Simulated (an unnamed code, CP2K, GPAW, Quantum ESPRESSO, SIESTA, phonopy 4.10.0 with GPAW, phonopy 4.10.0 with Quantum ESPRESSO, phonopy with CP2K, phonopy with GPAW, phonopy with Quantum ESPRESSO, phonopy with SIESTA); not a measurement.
## ZnGeS3 (Pm-3m): zone-centre modes from displaced atoms

Is this structure of ZnGeS3 (Pm-3m) stable at the zone centre, and do the programs agree?

Main program and level: Quantum ESPRESSO 7.5; DFT LDA, scalar-relativistic, plane waves, JTH PAW pseudopotentials (first level).

This is a report of a sequence of runs, with most program output left out.

The structure was built from a prototype and need not be the compound's stable phase.

### Step 1. The structure

The structure is cubic, space group Pm-3m (No. 221). Conventional cell: a = 4.645 Å, b = 4.645 Å, c = 4.645 Å, α = 90.00°, β = 90.00°, γ = 90.00°. Nearest to Zn lie 12 S at 3.28 Å. Nearest to Ge lie 6 S at 2.32 Å. Nearest to S lie 2 Ge at 2.32 Å. Farther neighbours and most contacts between anions are not listed.

### Step 2. A first look

A cheap run with smearing and empty bands tells whether the crystal has a gap, which sets the smearing width and the k meshes later on.

This step: DFT LDA, scalar-relativistic, plane waves, PAW; PAW set soft_1 (unnamed code).

Contents of input.yaml:

```yaml
crystal:
  lattice:
    - [4.6452, 0.0, 0.0]
    - [0.0, 4.6452, 0.0]
    - [0.0, 0.0, 4.6452]
  atoms:
    - { symbol: Zn, position: [0.0, 0.0, 0.0] }
    - { symbol: Ge, position: [0.5, 0.5, 0.5] }
    - { symbol: S, position: [0.5, 0.5, 0.0] }
    - { symbol: S, position: [0.5, 0.0, 0.5] }
    - { symbol: S, position: [0.0, 0.5, 0.5] }
kpoints:
  mp_grid: { grid: [4, 4, 4] }
hamiltonian:
  xc: lda
  pseudopotentials: { kind: paw, paw: { folder: soft_1 }, xc_functional: pbe }
scf:
  occupations: { method: gaussian, width: 0.1 }
output:
  forces: true
  stress: true
  eigenvalues: true
```

Command:

```sh
$ dft run input.yaml --threads 4 --pin off --max-ram 9216MiB --backend cpu --events-out ev --progress --plain --runs-dir out
```

The job ended after 0.61 s (4 threads of Arm Neoverse V2, shared host; peak memory 0.35 GiB).

Worked out from the results:

- pressure: -2.043 GPa
- volume per atom: 20.05 Å³
- gap on the k-mesh: 0 eV

No gap opens on this mesh, so smearing is kept; the start stands at -2.0 GPa.

### Step 3. The level's own cell, Quantum ESPRESSO LDA

A level has its own equilibrium cell, which is sought here; levels that aren't relaxed below take the first one's cell. Plane waves with JTH PAW potentials: the basis doesn't move with the atoms and converges with the cutoff.

This step: DFT LDA, scalar-relativistic, plane waves, JTH PAW pseudopotentials (Quantum ESPRESSO 7.5).

Contents of relax.py:

```python
import os
import numpy as np
from ase.io import read, write
from ase.calculators.espresso import Espresso, EspressoProfile
from ase.constraints import FixSymmetry
from ase.optimize import BFGS
from ase.filters import FrechetCellFilter

def calculator(label):
    return Espresso(profile=EspressoProfile(command='mpirun -n 4 pw.x -nk 4', pseudo_dir=os.path.abspath('pseudo')), directory=label,
                    pseudopotentials={'Zn': 'Zn.upf', 'Ge': 'Ge.upf', 'S': 'S.upf'}, kpts=(8, 8, 8),
                    input_data=dict(ecutwfc=68.0, ecutrho=340.0, occupations='smearing', smearing='fd', degauss=0.00735, conv_thr=1e-10,
                                    mixing_beta=0.7, electron_maxstep=200, tprnfor=True, tstress=True))

atoms = read('POSCAR')
atoms.set_constraint(FixSymmetry(atoms, symprec=1e-3))
atoms.calc = calculator('relax')
opt = BFGS(FrechetCellFilter(atoms), trajectory='relax.traj')
if not opt.run(fmax=0.002, steps=80):
    raise RuntimeError('relaxation not converged')
print('cell', atoms.cell.cellpar().round(4), 'volume per atom', round(atoms.get_volume() / len(atoms), 4))
```

Contents of POSCAR:

```
Zn Ge S 
 1.0000000000000000
     4.6452000000000000    0.0000000000000000    0.0000000000000000
     0.0000000000000000    4.6452000000000000    0.0000000000000000
     0.0000000000000000    0.0000000000000000    4.6452000000000000
 Zn  Ge  S  
   1   1   3
Direct
  0.0000000000000000  0.0000000000000000  0.0000000000000000
  0.5000000000000000  0.5000000000000000  0.5000000000000000
  0.5000000000000000  0.5000000000000000  0.0000000000000000
  0.5000000000000000  0.0000000000000000  0.5000000000000000
  0.0000000000000000  0.5000000000000000  0.5000000000000000
```

Command:

```sh
$ python relax.py
```

Relaxation path:

```
step  energy less that of the first step (eV)  volume (Å³)
   1                                   0.0000       100.23
   2                                  -0.0025       100.02
   3                                  -0.0182        97.08
   4                                  -0.0183        97.26
```

```
conventional cell, symmetrised  before  after  change
                         a (Å)   4.645  4.599  -1.0 %
                         b (Å)   4.645  4.599  -1.0 %
                         c (Å)   4.645  4.599  -1.0 %
              volume (Å³/atom)   20.05  19.45  -3.0 %
```

Final coordinates:

```
Zn Ge S
1.0
     4.59873    0.00000    0.00000
     0.00000    4.59873    0.00000
     0.00000    0.00000    4.59873
Zn Ge S
1 1 3
Cartesian
  0.0000 0.0000 0.0000
  2.2994 2.2994 2.2994
  2.2994 2.2994 0.0000
  2.2994 0.0000 2.2994
  0.0000 2.2994 2.2994
```

Worked out from the results:

```
volume per atom : 19.45 Å³
```

The cutoff is raised for this step, since the stress converges more slowly than the forces and a low one would shrink the cell.

### Step 4. Forces on displaced atoms, Quantum ESPRESSO LDA (own cell)

At the zone centre all cells move alike, so single atoms of the unit cell are moved, by 0.02 Å along the few directions that symmetry leaves unlike.

Contents of forces.py:

```python
import os
import numpy as np
from ase.io import read, write
from ase.calculators.espresso import Espresso, EspressoProfile
from glob import glob

def calculator(label):
    return Espresso(profile=EspressoProfile(command='mpirun -n 4 pw.x -nk 4', pseudo_dir=os.path.abspath('pseudo')), directory=label,
                    pseudopotentials={'Zn': 'Zn.upf', 'Ge': 'Ge.upf', 'S': 'S.upf'}, kpts=(8, 8, 8),
                    input_data=dict(ecutwfc=50.0, ecutrho=250.0, occupations='smearing', smearing='fd', degauss=0.00735, conv_thr=1e-10,
                                    mixing_beta=0.7, electron_maxstep=200, tprnfor=True, tstress=False))

forces = []
for name in sorted(glob('POSCAR-*')):
    atoms = read(name, format='vasp')
    atoms.calc = calculator(name.replace('POSCAR', 'disp'))
    forces.append(atoms.get_forces())
    print(name, 'energy', round(atoms.get_potential_energy(), 6), 'eV  largest force', round(float(abs(forces[-1]).max()), 5), 'eV/A', flush=True)
np.save('forces.npy', np.array(forces))
```

Contents of POSCAR:

```
Zn Ge S 
 1.0000000000000000
     4.5987326999999976    0.0000000000000000    0.0000000000000000
     0.0000000000000000    4.5987326999999976    0.0000000000000000
     0.0000000000000000    0.0000000000000000    4.5987326999999976
 Zn  Ge  S  
   1   1   3
Direct
  0.0000000000000000  0.0000000000000000  0.0000000000000000
  0.5000000000000000  0.5000000000000000  0.5000000000000000
  0.5000000000000000  0.5000000000000000  0.0000000000000000
  0.5000000000000000  0.0000000000000000  0.5000000000000000
  0.0000000000000000  0.5000000000000000  0.5000000000000000
```

Contents of displace.py:

```python
import phonopy
from phonopy.interface.calculator import read_crystal_structure, write_supercells_with_displacements

cell, info = read_crystal_structure('POSCAR', interface_mode='vasp')
ph = phonopy.Phonopy(cell, supercell_matrix=[1, 1, 1], primitive_matrix='P')
ph.generate_displacements(distance=0.02)
write_supercells_with_displacements('vasp', ph.supercell, ph.supercells_with_displacements)
ph.save('phonopy_disp.yaml')
print(len(ph.supercells_with_displacements), 'displaced supercells of', len(ph.supercell), 'atoms')
```

Command:

```sh
$ python displace.py
$ python forces.py
```

The largest force components lie between 0.039 and 0.18 eV/Å. The forces are taken at 50 Ry, well under the cutoff of the relaxation, so they carry a larger basis error.

### Step 5. From forces to phonons, Quantum ESPRESSO LDA (own cell)

Forces over shifts give the constants, symmetry fills in the rest, and the drift of the forces is removed so that the acoustic modes vanish at Γ.

Contents of phonons.py:

```python
import numpy as np
import phonopy

ph = phonopy.load('phonopy_disp.yaml', produce_fc=False, is_nac=False)
f = np.load('forces.npy')
ph.forces = f - f.mean(axis=1, keepdims=True)
ph.produce_force_constants()
ph.symmetrize_force_constants()
ph.run_qpoints([[0, 0, 0]])
print('THz', np.round(ph.qpoints.frequencies[0], 3))
ph.set_irreps([0, 0, 0], degeneracy_tolerance=0.05)
ph.show_irreps()
```

Command:

```sh
$ python phonons.py
```

Numbers from this step:

| Property | Result |
| --- | --- |
| highest optical zone-centre mode (no LO-TO term) | 363.7 cm⁻¹ |
| lowest optical zone-centre mode | -177.4 cm⁻¹ |

No LO-TO term; unit eigenvectors of the mass-weighted matrix. The modes at Γ (shares of kinetic energy by element, %) (negative means imaginary):

```
mode  frequency (cm⁻¹)  symmetry  Zn %  Ge %  S %
   1            -177.4       T2u     0     0  100
   2            -177.4       T2u     0     0  100
   3            -177.4       T2u     0     0  100
   4            -145.2       T1u    31     7   63
   5            -145.2       T1u    31     7   63
   6            -145.2       T1u    31     7   63
   7             -62.4       T1u    42    46   13
   8             -62.4       T1u    42    46   13
   9             -62.4       T1u    42    46   13
  10               0.0       T1u    28    31   41
  11               0.0       T1u    28    31   41
  12               0.0       T1u    28    31   41
  13             363.7       T1u     0    17   83
  14             363.7       T1u     0    17   83
  15             363.7       T1u     0    17   83
```

Displacements in mode 2 (-177.4 cm⁻¹), the largest set to 1:
```
Zn1  0.00  0.00  0.00
Ge2  0.00  0.00  0.00
S3   0.00  0.22  0.00
S4   0.00  0.00  1.00
S5   0.00 -0.22 -1.00
```

Displacements in mode 13 (363.7 cm⁻¹), the largest set to 1:
```
Zn1  0.00  0.00  0.00
Ge2  0.00 -0.03 -0.30
S3   0.00 -0.01  1.00
S4   0.00  0.09 -0.16
S5   0.00 -0.01 -0.16
```

The lowest optical mode at Γ is imaginary, 177i cm⁻¹.

### Step 6. The level's own cell, GPAW LDA

A level has its own equilibrium cell, which is sought here; levels that aren't relaxed below take the first one's cell. Plane waves don't move with the atoms and converge with the cutoff; the PAW setups add fixed atomic parts.

This step: DFT LDA, scalar-relativistic, plane waves, GPAW PAW setups (GPAW 26.7.0).

Contents of relax.py:

```python
import os
import numpy as np
from ase.io import read, write
from gpaw import GPAW, PW, FermiDirac
from ase.constraints import FixSymmetry
from ase.optimize import BFGS
from ase.filters import FrechetCellFilter

def calculator(label):
    return GPAW(mode=PW(650), xc='LDA', kpts={'size': (8, 8, 8), 'gamma': True}, occupations=FermiDirac(0.1),
                convergence={'forces': 1e-4, 'density': 1e-7}, maxiter=200, txt=label + '.txt')

atoms = read('POSCAR')
atoms.set_constraint(FixSymmetry(atoms, symprec=1e-3))
atoms.calc = calculator('relax')
opt = BFGS(FrechetCellFilter(atoms), trajectory='relax.traj')
if not opt.run(fmax=0.002, steps=80):
    raise RuntimeError('relaxation not converged')
print('cell', atoms.cell.cellpar().round(4), 'volume per atom', round(atoms.get_volume() / len(atoms), 4))
```

POSCAR is that of step 4.

Command:

```sh
$ mpirun -n 4 gpaw python relax.py
```

Little changed from the start: no atom moved by 0.005 Å and no cell edge by 0.1 %.

Worked out from the results:

- volume per atom: 19.47 Å³

Its volume is 0.1 % above that of the first level. The cutoff is raised for this step, since the stress converges more slowly than the forces and a low one would shrink the cell.

### Step 7. Forces on displaced atoms, GPAW LDA (own cell)

Contents of forces.py:

```python
import os
import numpy as np
from ase.io import read, write
from gpaw import GPAW, PW, FermiDirac
from glob import glob
from ase.parallel import parprint, world

def calculator(label):
    return GPAW(mode=PW(500), xc='LDA', kpts={'size': (8, 8, 8), 'gamma': True}, occupations=FermiDirac(0.1),
                convergence={'forces': 1e-4, 'density': 1e-7}, maxiter=200, txt=label + '.txt')

forces = []
for name in sorted(glob('POSCAR-*')):
    atoms = read(name, format='vasp')
    atoms.calc = calculator(name.replace('POSCAR', 'disp'))
    forces.append(atoms.get_forces())
    parprint(name, 'energy', round(atoms.get_potential_energy(), 6), 'eV  largest force', round(float(abs(forces[-1]).max()), 5), 'eV/A', flush=True)
if world.rank == 0:
    np.save('forces.npy', np.array(forces))
```

Contents of POSCAR:

```
Zn Ge S 
 1.0000000000000000
     4.5999603999999987    0.0000000000000000    0.0000000000000000
     0.0000000000000000    4.5999603999999987    0.0000000000000000
     0.0000000000000000    0.0000000000000000    4.5999603999999987
 Zn  Ge  S  
   1   1   3
Direct
  0.0000000000000000  0.0000000000000000  0.0000000000000000
  0.5000000000000000  0.5000000000000000  0.5000000000000000
  0.5000000000000000  0.5000000000000000  0.0000000000000000
  0.5000000000000000  0.0000000000000000  0.5000000000000000
  0.0000000000000000  0.5000000000000000  0.5000000000000000
```

displace.py is that of step 4.

Command:

```sh
$ python displace.py
$ mpirun -n 4 gpaw python forces.py
```

Hardware: 4 MPI ranks.

Numbers from this step:

| Item | Value |
| --- | --- |
| net force left over, by displaced cell | 1.00e-5, 1.00e-5, 0 eV/Å |

The largest force components lie between 0.039 and 0.18 eV/Å.

### Step 8. Force constants by phonopy, GPAW LDA (own cell)

phonons.py is that of step 5.

Command:

```sh
$ python phonons.py
```

Worked out from the results:

| Property | Result |
| --- | --- |
| highest optical zone-centre mode (no LO-TO term) | 370.6 cm⁻¹ |
| lowest optical zone-centre mode | -178.0 cm⁻¹ |

No LO-TO term; unit eigenvectors of the mass-weighted matrix. Modes at Γ, with each element's share of the kinetic energy (negative means imaginary):

```
mode  frequency (cm⁻¹)  symmetry  Zn %  Ge %  S %
   1            -178.0       T2u     0     0  100
   2            -178.0       T2u     0     0  100
   3            -178.0       T2u     0     0  100
   4            -145.6       T1u    31     6   63
   5            -145.6       T1u    31     6   63
   6            -145.6       T1u    31     6   63
   7             -62.3       T1u    42    46   13
   8             -62.3       T1u    42    46   13
   9             -62.3       T1u    42    46   13
  10               0.0       T1u    28    31   41
  11               0.0       T1u    28    31   41
  12               0.0       T1u    28    31   41
  13             370.6       T1u     0    17   83
  14             370.6       T1u     0    17   83
  15             370.6       T1u     0    17   83
```

The highest optical mode goes from 364 cm⁻¹ in the first level to 371 cm⁻¹, in a cell 0.1 % larger.

### Step 9. Side by side: Quantum ESPRESSO LDA JTH PAW 50 (own cell) and GPAW LDA 500 (own cell)

Both runs label their modes, so like is set beside like.

Worked out from the results:

```
root-mean-square difference : 3.51 cm⁻¹
largest difference          : 6.99 cm⁻¹
```

Optical modes, paired by symmetry label. Frequencies side by side, by row:

```
q (reciprocal lattice)  mode  Quantum ESPRESSO LDA JTH PAW 50 (own cell) (cm⁻¹)  GPAW LDA 500 (own cell) (cm⁻¹)
                 0 0 0     1                                             -177.4                            -178
                 0 0 0     2                                             -177.4                            -178
                 0 0 0     3                                             -177.4                            -178
                 0 0 0     4                                             -145.2                          -145.6
                 0 0 0     5                                             -145.2                          -145.6
                 0 0 0     6                                             -145.2                          -145.6
                 0 0 0     7                                             -62.38                          -62.26
                 0 0 0     8                                             -62.38                          -62.26
                 0 0 0     9                                             -62.38                          -62.26
                 0 0 0    13                                              363.7                           370.6
                 0 0 0    14                                              363.7                           370.6
                 0 0 0    15                                              363.7                           370.6
```

The largest difference on the solved modes is 7.0 cm⁻¹, 1.9 % of the first level's highest frequency, on a mode that goes from 364 to 371 cm⁻¹.

### Step 10. Relaxing the cell, SIESTA LDA TZP

A level has its own equilibrium cell, which is sought here; levels that aren't relaxed below take the first one's cell. Strictly confined atomic orbitals (TZP) keep the basis small; forces then carry an error of the basis and a ripple from the real-space grid.

This step: DFT LDA, numerical atomic orbitals (TZP), PseudoDojo norm-conserving pseudopotentials converted to PSML (SIESTA 5.4.2).

Contents of relax.py:

```python
import os
import numpy as np
from ase.io import read, write
from ase.units import Rydberg
from ase.calculators.siesta import Siesta
from ase.calculators.siesta.parameters import Species
from ase.constraints import FixSymmetry
from ase.optimize import BFGS
from ase.filters import FrechetCellFilter

def calculator(label):
    return Siesta(label='siesta', directory=label, command='mpirun -n 4 siesta < PREFIX.fdf > PREFIX.out', xc='PW92', basis_set='TZP',
                  energy_shift=0.005 * Rydberg, mesh_cutoff=800 * Rydberg, spin='non-polarized', pseudo_path=os.path.abspath('pseudo'), symlink_pseudos=True,
                  species=[Species(symbol=e, basis_set='TZP', pseudopotential=e + '.psml') for e in ['Zn', 'Ge', 'S']],
                  fdf_arguments={'kgrid.MonkhorstPack': ['8 0 0 0.0', '0 8 0 0.0', '0 0 8 0.0'], 'SCF.DM.Tolerance': 1e-6, 'MaxSCFIterations': 200, 'SCF.MustConverge': True,
                                 'ElectronicTemperature': '0.1 eV', 'SCF.Mixer.Weight': 0.2, 'SCF.Mixer.History': 8, 'Diag.ParallelOverK': True,
                                 'Grid.CellSampling': ['0.5 0.5 0.0', '0.5 0.0 0.5', '0.0 0.5 0.5']})

atoms = read('POSCAR')
atoms.set_constraint(FixSymmetry(atoms, symprec=1e-3))
atoms.calc = calculator('relax')
opt = BFGS(FrechetCellFilter(atoms), trajectory='relax.traj')
if not opt.run(fmax=0.002, steps=80):
    raise RuntimeError('relaxation not converged')
print('cell', atoms.cell.cellpar().round(4), 'volume per atom', round(atoms.get_volume() / len(atoms), 4))
```

Contents of POSCAR:

```
Zn Ge S 
 1.0000000000000000
     4.5987326999999976    0.0000000000000000    0.0000000000000000
     0.0000000000000000    4.5987326999999976    0.0000000000000000
     0.0000000000000000    0.0000000000000000    4.5987326999999976
 Zn  Ge  S  
   1   1   3
Direct
  0.0000000000000000  0.0000000000000000  0.0000000000000000
  0.5000000000000000  0.5000000000000000  0.5000000000000000
  0.5000000000000000  0.5000000000000000  0.0000000000000000
  0.5000000000000000  0.0000000000000000  0.5000000000000000
  0.0000000000000000  0.5000000000000000  0.5000000000000000
```

Command:

```sh
$ python relax.py
```

Relaxation path:

```
step  energy less that of the first step (eV)  volume (Å³)
   1                                   0.0000        97.26
   2                                  -0.0007        97.37
   3                                  -0.0045        98.59
   4                                  -0.0045        98.64
```

```
conventional cell, symmetrised  before  after  change
                         a (Å)   4.599  4.620  +0.5 %
                         b (Å)   4.599  4.620  +0.5 %
                         c (Å)   4.599  4.620  +0.5 %
              volume (Å³/atom)   19.45  19.73  +1.4 %
```

Final coordinates:

```cif
data_structure
_symmetry_space_group_name_H-M 'P 1'
_symmetry_Int_Tables_number 1
_cell_length_a 4.6204
_cell_length_b 4.6204
_cell_length_c 4.6204
_cell_angle_alpha 90.000
_cell_angle_beta 90.000
_cell_angle_gamma 90.000
_cell_volume 98.64
loop_
_atom_site_label
_atom_site_type_symbol
_atom_site_fract_x
_atom_site_fract_y
_atom_site_fract_z
_atom_site_occupancy
Zn1 Zn 0.00000 0.00000 0.00000 1
Ge2 Ge 0.50000 0.50000 0.50000 1
S3 S 0.50000 0.50000 0.00000 1
S4 S 0.50000 0.00000 0.50000 1
S5 S 0.00000 0.50000 0.50000 1
```

Worked out from the results:

```yaml
volume_per_atom: 19.73 Å³
```

Its volume is 1.4 % above that of the first level.

(Part 1 of 2 ends here.)

[Host names and launcher messages were left out of these logs when they were recorded.]

[Logs are printed without paths, hosts, clocks, repeated set-up lines and the standing remarks that a program may print on its own settings, such as how far it seeks lower states.]

[Hosts, paths, dates, database ids (printed as entryN), source tags and the programs' standing remarks are cut or masked in the printed files.]
